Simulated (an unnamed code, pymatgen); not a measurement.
## Powder patterns of BaAgS₂ with pymatgen

Aim: the powder lines of BaAgS2, from the structure by a short script. A made-up structure: cell and coordinates come from a PBE relaxation of a made-up starting structure.

Library: pymatgen 2026.9.24; kinematic powder X-ray diffraction, neutral independent atoms without anomalous dispersion, Lorentz-polarisation factor of an unpolarised beam without monochromator. For the neutron runs: kinematic powder neutron diffraction, constant wavelength, bound coherent scattering lengths of natural elements, Lorentz factor 1/(sin² θ cos θ), nuclear scattering alone.

## Run 1: Cu Kα (mean) X-rays, λ = 1.54184 Å

File run.py:

```python
from pymatgen.analysis.diffraction.xrd import XRDCalculator
from pymatgen.core import Lattice, Structure

s = Structure.from_spacegroup(
    "Cmcm", Lattice.orthorhombic(4.42464, 20.58979, 4.98335),
    ["Ba", "Ag", "S", "S"],
    [[0.5, 0.83361, 0.75],
     [0.5, 0.56304, 0.75],
     [0, 0.94511, 0.75],
     [0.5, 0.68143, 0.75]], tol=1e-3)
print(s.composition.formula, "|", len(s), "sites | density %.3f g/cm^3" % s.density)
calc = XRDCalculator(wavelength="CuKa", debye_waller_factors={"Ba": 0.57, "Ag": 0.64, "S": 0.86})
pat = calc.get_pattern(s, two_theta_range=(5, 50))
print("2theta      d       I   hkl x multiplicity")
for tt, d, i, hkls in zip(pat.x, pat.d_hkls, pat.y, pat.hkls):
    if i >= 0.1:
        print("%7.3f %7.4f %7.2f  " % (tt, d, i) + " ".join("(" + " ".join(map(str, h["hkl"])) + ")x%d" % h["multiplicity"] for h in hkls))
```

```console
$ python run.py
```

```text
Ba4 Ag4 S8 | 16 sites | density 4.526 g/cm^3
2theta      d       I   hkl x multiplicity
  8.589 10.2949    3.50  (0 2 0)x2
 17.227  5.1474   10.91  (0 4 0)x2
 19.793  4.4855    3.03  (0 2 1)x4
 20.531  4.3259   24.54  (1 1 0)x4
 23.929  3.7188   55.71  (1 3 0)x4
 24.868  3.5804   50.57  (0 4 1)x4
 25.965  3.4316    3.59  (0 6 0)x2
 27.300  3.2668  100.00  (1 1 1)x8
 29.635  3.0144    9.69  (1 5 0)x4
 29.981  2.9804   11.27  (1 3 1)x8
 31.658  2.8263    4.95  (0 6 1)x4
 34.782  2.5793    6.28  (1 5 1)x8
 34.859  2.5737   23.37  (0 8 0)x2
 36.046  2.4917   35.75  (0 0 2)x2
 36.688  2.4495   28.55  (1 7 0)x4
 37.124  2.4218    0.21  (0 2 2)x4
 39.404  2.2868    8.35  (0 8 1)x4
 40.210  2.2427    2.43  (0 4 2)x4
 40.787  2.2123   24.58  (2 0 0)x2
 41.059  2.1983   27.47  (1 7 1)x8
 41.761  2.1629    0.14  (2 2 0)x4
 41.839  2.1591    6.21  (1 1 2)x8
 43.731  2.0700   21.42  (1 3 2)x8
 43.977  2.0590    5.42  (0 10 0)x2
 44.579  2.0325    1.78  (2 4 0)x4
 44.588  2.0322    0.20  (1 9 0)x4
 44.959  2.0162    1.52  (0 6 2)x4
 45.728  1.9841    0.71  (2 2 1)x8
 47.333  1.9205    5.14  (1 5 2)x8
 48.362  1.8820   16.67  (2 4 1)x8
 48.370  1.8817    2.81  (1 9 1)x8
 48.989  1.8594    1.18  (2 6 0)x4
```

It took 1.4 s on 4 threads of Arm Neoverse V2 (shared host), peak memory 0.19 GiB.

32 lines are printed; the strongest is 111 at 27.30° (d = 3.267 Å).

## Run 2: Cu Kα (mean) X-rays, λ = 1.54184 Å

Changes to run.py:

```diff
@@ -6 +6 @@
-    ["Ba", "Ag", "S", "S"],
+    ["Ba", "Ag", "S", {"S": 0.9}],
```

```console
$ python run.py
```

```text
Ba4 Ag4 S7.6 | 16 sites | density 4.479 g/cm^3
2theta      d       I   hkl x multiplicity
  8.589 10.2949    4.71  (0 2 0)x2
 17.227  5.1474   11.12  (0 4 0)x2
 19.793  4.4855    3.75  (0 2 1)x4
 20.531  4.3259   24.56  (1 1 0)x4
 23.929  3.7188   60.20  (1 3 0)x4
 24.868  3.5804   54.70  (0 4 1)x4
 25.965  3.4316    3.38  (0 6 0)x2
 27.300  3.2668  100.00  (1 1 1)x8
 29.635  3.0144   10.70  (1 5 0)x4
 29.981  2.9804   12.00  (1 3 1)x8
 31.658  2.8263    4.87  (0 6 1)x4
 34.782  2.5793    6.13  (1 5 1)x8
 34.859  2.5737   23.58  (0 8 0)x2
 36.046  2.4917   36.27  (0 0 2)x2
 36.688  2.4495   29.46  (1 7 0)x4
 37.124  2.4218    0.27  (0 2 2)x4
 39.404  2.2868    8.79  (0 8 1)x4
 40.210  2.2427    2.49  (0 4 2)x4
 40.787  2.2123   24.95  (2 0 0)x2
 41.059  2.1983   27.39  (1 7 1)x8
 41.761  2.1629    0.18  (2 2 0)x4
 41.839  2.1591    6.22  (1 1 2)x8
 43.731  2.0700   23.04  (1 3 2)x8
 43.977  2.0590    5.70  (0 10 0)x2
 44.579  2.0325    1.82  (2 4 0)x4
 44.588  2.0322    0.17  (1 9 0)x4
 44.959  2.0162    1.45  (0 6 2)x4
 45.728  1.9841    0.85  (2 2 1)x8
 47.333  1.9205    5.64  (1 5 2)x8
 48.362  1.8820   17.92  (2 4 1)x8
 48.370  1.8817    2.72  (1 9 1)x8
 48.989  1.8594    1.13  (2 6 0)x4
```

It took 1.2 s on 4 threads of Arm Neoverse V2 (shared host), peak memory 0.19 GiB.

32 lines are printed; the strongest is 111 at 27.30° (d = 3.267 Å), with vacancies on the S site 4, x = 0.1.

## Run 3: Cu Kα (mean) X-rays, λ = 1.54184 Å

Changes to run.py:

```diff
@@ -6 +6 @@
-    ["Ba", "Ag", "S", {"S": 0.9}],
+    ["Ba", "Ag", "S", {"S": 0.8}],
```

```console
$ python run.py
```

```text
Ba4 Ag4 S7.2 | 16 sites | density 4.432 g/cm^3
2theta      d       I   hkl x multiplicity
  8.589 10.2949    6.14  (0 2 0)x2
 17.227  5.1474   11.33  (0 4 0)x2
 19.793  4.4855    4.58  (0 2 1)x4
 20.531  4.3259   24.58  (1 1 0)x4
 23.929  3.7188   65.05  (1 3 0)x4
 24.868  3.5804   59.15  (0 4 1)x4
 25.965  3.4316    3.17  (0 6 0)x2
 27.300  3.2668  100.00  (1 1 1)x8
 29.635  3.0144   11.80  (1 5 0)x4
 29.981  2.9804   12.78  (1 3 1)x8
 31.658  2.8263    4.78  (0 6 1)x4
 34.782  2.5793    5.98  (1 5 1)x8
 34.859  2.5737   23.81  (0 8 0)x2
 36.046  2.4917   36.80  (0 0 2)x2
 36.688  2.4495   30.42  (1 7 0)x4
 37.124  2.4218    0.35  (0 2 2)x4
 39.404  2.2868    9.26  (0 8 1)x4
 40.210  2.2427    2.54  (0 4 2)x4
 40.787  2.2123   25.33  (2 0 0)x2
 41.059  2.1983   27.29  (1 7 1)x8
 41.761  2.1629    0.23  (2 2 0)x4
 41.839  2.1591    6.24  (1 1 2)x8
 43.731  2.0700   24.78  (1 3 2)x8
 43.977  2.0590    6.00  (0 10 0)x2
 44.579  2.0325    1.86  (2 4 0)x4
 44.588  2.0322    0.14  (1 9 0)x4
 44.959  2.0162    1.37  (0 6 2)x4
 45.728  1.9841    1.01  (2 2 1)x8
 47.333  1.9205    6.19  (1 5 2)x8
 47.797  1.9029    0.12  (0 10 1)x4
 48.362  1.8820   19.26  (2 4 1)x8
 48.370  1.8817    2.63  (1 9 1)x8
[... 1 lines left out ...]
```

Run time: 1.2 s on 4 threads of Arm Neoverse V2 (shared host), peak memory 0.19 GiB.

33 lines are printed; the strongest is 111 at 27.30° (d = 3.267 Å), with vacancies on the S site 4, x = 0.2.

## Run 4: Cu Kα (mean) X-rays, λ = 1.54184 Å

Changes to run.py:

```diff
@@ -6 +6 @@
-    ["Ba", "Ag", "S", {"S": 0.8}],
+    ["Ba", "Ag", "S", {"S": 0.7}],
```

```console
$ python run.py
```

```text
Ba4 Ag4 S6.8 | 16 sites | density 4.385 g/cm^3
2theta      d       I   hkl x multiplicity
  8.589 10.2949    7.84  (0 2 0)x2
 17.227  5.1474   11.56  (0 4 0)x2
 19.793  4.4855    5.53  (0 2 1)x4
 20.531  4.3259   24.60  (1 1 0)x4
 23.929  3.7188   70.27  (1 3 0)x4
 24.868  3.5804   63.96  (0 4 1)x4
 25.965  3.4316    2.96  (0 6 0)x2
 27.300  3.2668  100.00  (1 1 1)x8
 29.635  3.0144   13.00  (1 5 0)x4
 29.981  2.9804   13.62  (1 3 1)x8
 31.658  2.8263    4.69  (0 6 1)x4
 34.782  2.5793    5.82  (1 5 1)x8
 34.859  2.5737   24.04  (0 8 0)x2
 36.046  2.4917   37.37  (0 0 2)x2
 36.688  2.4495   31.43  (1 7 0)x4
 37.124  2.4218    0.43  (0 2 2)x4
 39.404  2.2868    9.76  (0 8 1)x4
 40.210  2.2427    2.60  (0 4 2)x4
 40.787  2.2123   25.73  (2 0 0)x2
 41.059  2.1983   27.20  (1 7 1)x8
 41.761  2.1629    0.29  (2 2 0)x4
 41.839  2.1591    6.25  (1 1 2)x8
 43.731  2.0700   26.66  (1 3 2)x8
 43.977  2.0590    6.32  (0 10 0)x2
 44.579  2.0325    1.91  (2 4 0)x4
 44.588  2.0322    0.11  (1 9 0)x4
 44.959  2.0162    1.30  (0 6 2)x4
 45.728  1.9841    1.19  (2 2 1)x8
 47.333  1.9205    6.78  (1 5 2)x8
 47.797  1.9029    0.16  (0 10 1)x4
 48.362  1.8820   20.70  (2 4 1)x8
 48.370  1.8817    2.53  (1 9 1)x8
[... 1 lines left out ...]
```

Time and hardware: 1.2 s on 4 threads of Arm Neoverse V2, with other jobs on the host, peak memory 0.19 GiB.

33 lines are printed; the strongest is 111 at 27.30° (d = 3.267 Å), with vacancies on the S site 4, x = 0.3.

## Run 5: neutrons of λ = 2.41 Å

File run.py:

```python
from pymatgen.analysis.diffraction.neutron import NDCalculator
from pymatgen.core import Lattice, Structure

s = Structure.from_spacegroup(
    "Cmcm", Lattice.orthorhombic(4.42464, 20.58979, 4.98335),
    ["Ba", "Ag", "S", "S"],
    [[0.5, 0.83361, 0.75],
     [0.5, 0.56304, 0.75],
     [0, 0.94511, 0.75],
     [0.5, 0.68143, 0.75]], tol=1e-3)
print(s.composition.formula, "|", len(s), "sites | density %.3f g/cm^3" % s.density)
calc = NDCalculator(wavelength=2.41, debye_waller_factors={"Ba": 0.79, "Ag": 1.01, "S": 1.45})
pat = calc.get_pattern(s, two_theta_range=(0, 85))
print("2theta      d       I   hkl x multiplicity")
for tt, d, i, hkls in zip(pat.x, pat.d_hkls, pat.y, pat.hkls):
    if i >= 0.1:
        print("%7.3f %7.4f %7.2f  " % (tt, d, i) + " ".join("(" + " ".join(map(str, h["hkl"])) + ")x%d" % h["multiplicity"] for h in hkls))
```

```console
$ python run.py
```

```text
Ba4 Ag4 S8 | 16 sites | density 4.526 g/cm^3
2theta      d       I   hkl x multiplicity
 13.444 10.2949   13.79  (0 2 0)x2
 27.077  5.1474    5.73  (0 4 0)x2
 32.348  4.3259   57.41  (1 1 0)x4
 37.813  3.7188   33.93  (1 3 0)x4
 39.335  3.5804   19.58  (0 4 1)x4
 41.115  3.4316    1.39  (0 6 0)x2
 43.292  3.2668  100.00  (1 1 1)x8
 47.124  3.0144    5.42  (1 5 0)x4
 47.695  2.9804    6.60  (1 3 1)x8
 50.472  2.8263    5.53  (0 6 1)x4
 55.704  2.5793   10.23  (1 5 1)x8
 55.834  2.5737   43.08  (0 8 0)x2
 57.843  2.4917   59.92  (0 0 2)x2
 58.935  2.4495   46.93  (1 7 0)x4
 59.679  2.4218    1.57  (0 2 2)x4
 63.599  2.2868    8.66  (0 8 1)x4
 64.999  2.2427    2.36  (0 4 2)x4
 66.005  2.2123   48.15  (2 0 0)x2
 66.480  2.1983   38.34  (1 7 1)x8
 67.713  2.1629    1.27  (2 2 0)x4
 67.849  2.1591   29.71  (1 1 2)x8
 71.201  2.0700   23.06  (1 3 2)x8
 71.640  2.0590   10.44  (0 10 0)x2
 72.719  2.0325    1.99  (2 4 0)x4
 72.734  2.0322    7.20  (1 9 0)x4
 73.403  2.0162    1.07  (0 6 2)x4
 77.722  1.9205    4.96  (1 5 2)x8
 78.577  1.9029    0.71  (0 10 1)x4
 79.624  1.8820   12.85  (2 4 1)x8
 79.638  1.8817   10.73  (1 9 1)x8
 80.790  1.8594    0.94  (2 6 0)x4
 84.616  1.7902   45.45  (0 8 2)x4
```

Time and hardware: 1.2 s on 4 threads of Arm Neoverse V2 (shared host), peak memory 0.19 GiB.

32 lines are printed; the strongest is 111 at 43.29° (d = 3.267 Å).

**Reading.** The cell of run 1 is orthorhombic, Cmcm. All indices obey h+k=2n, so the lattice is C-centred (C). Further conditions: h0l: l=2n (conditions on zones mark glide planes, those on rows screw axes). Absences alone leave Cmc2_1, C2cm and Cmcm; intensities must choose among them.

[Logs are printed without paths, hosts, clocks, repeated set-up lines and the standing remarks that a program may print on its own settings, such as how far it seeks lower states.]

[A formula made up here can match a known compound.]
